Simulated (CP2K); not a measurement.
Consider azetidine at its PBE geometry (Å).

```xyz
11

C    -0.0117    0.8244   -0.5396
C     1.0574   -0.0969    0.0972
N     0.0302   -1.1770    0.1741
C    -1.0543   -0.1585    0.0502
H    -0.0492    1.8646   -0.2001
H     0.0151    0.7967   -1.6347
H     1.9435   -0.3522   -0.5016
H     1.3899    0.2786    1.0817
H     0.0261   -1.7143    1.0432
H    -1.4514    0.1980    1.0175
H    -1.8957   -0.4634   -0.5878
```

Method: CP2K XAS_TDP, all-electron GAPW, PBEh(45%), aug-cc-pVDZ, TDA, no relativity.

Predict the bright core excitations at the C K edge.

Leading lines: C1 284.25 eV and C2 284.33 eV. The leading line of an atom is its first one with 35 % of the strongest within 2.5 eV of its lowest line over the strength cut. 

The first six lines of each atom computed with a strength over 0.0015:

```
                                atom  energy (eV)  states  strength, one atom
          C1 (bonded to 2 C and 2 H)       283.82       1              0.0071
                                           284.25       1              0.0143
                                           284.46       1              0.0098
                                           284.54       1              0.0040
                                           285.51       1              0.0061
                                           285.67       1              0.0022
C2 (bonded to C, N and 2 H), 2 alike       284.33       1              0.0127
                                           284.70       1              0.0158
                                           284.96       1              0.0178
                                           286.18       1              0.0093
                                           286.31       1              0.0031
                                           286.34       1              0.0073
```

Lines are vertical, at one geometry, with no vibrational structure. Without a correction of the core level, line positions, and the gaps between valence and Rydberg lines, follow the share of exact exchange. At this level such K lines come out 3 to 6 eV under measured ones. These values hold no scalar relativity, about 0.1 eV for C 1s. Rydberg lines, and the discretised continuum above threshold, depend on the basis and the box.

Cost of the run (CP2K, core-level spectrum, PBEh(45%), all-electron, C3H7N, 11 atoms, basis aug-cc-pVDZ): 52 s of wall time on 2 threads of Arm Neoverse V1, shared host.

[Banner, clock and machine lines of the logs are left out without a mark of their own.]

[Logs are printed without paths, hosts, clocks, repeated set-up lines and the standing remarks that a program may print on its own settings, such as how far it seeks lower states.]

[Hosts, paths, dates, database ids (printed as entryN), source tags and the programs' standing remarks are cut or masked in the printed files.]
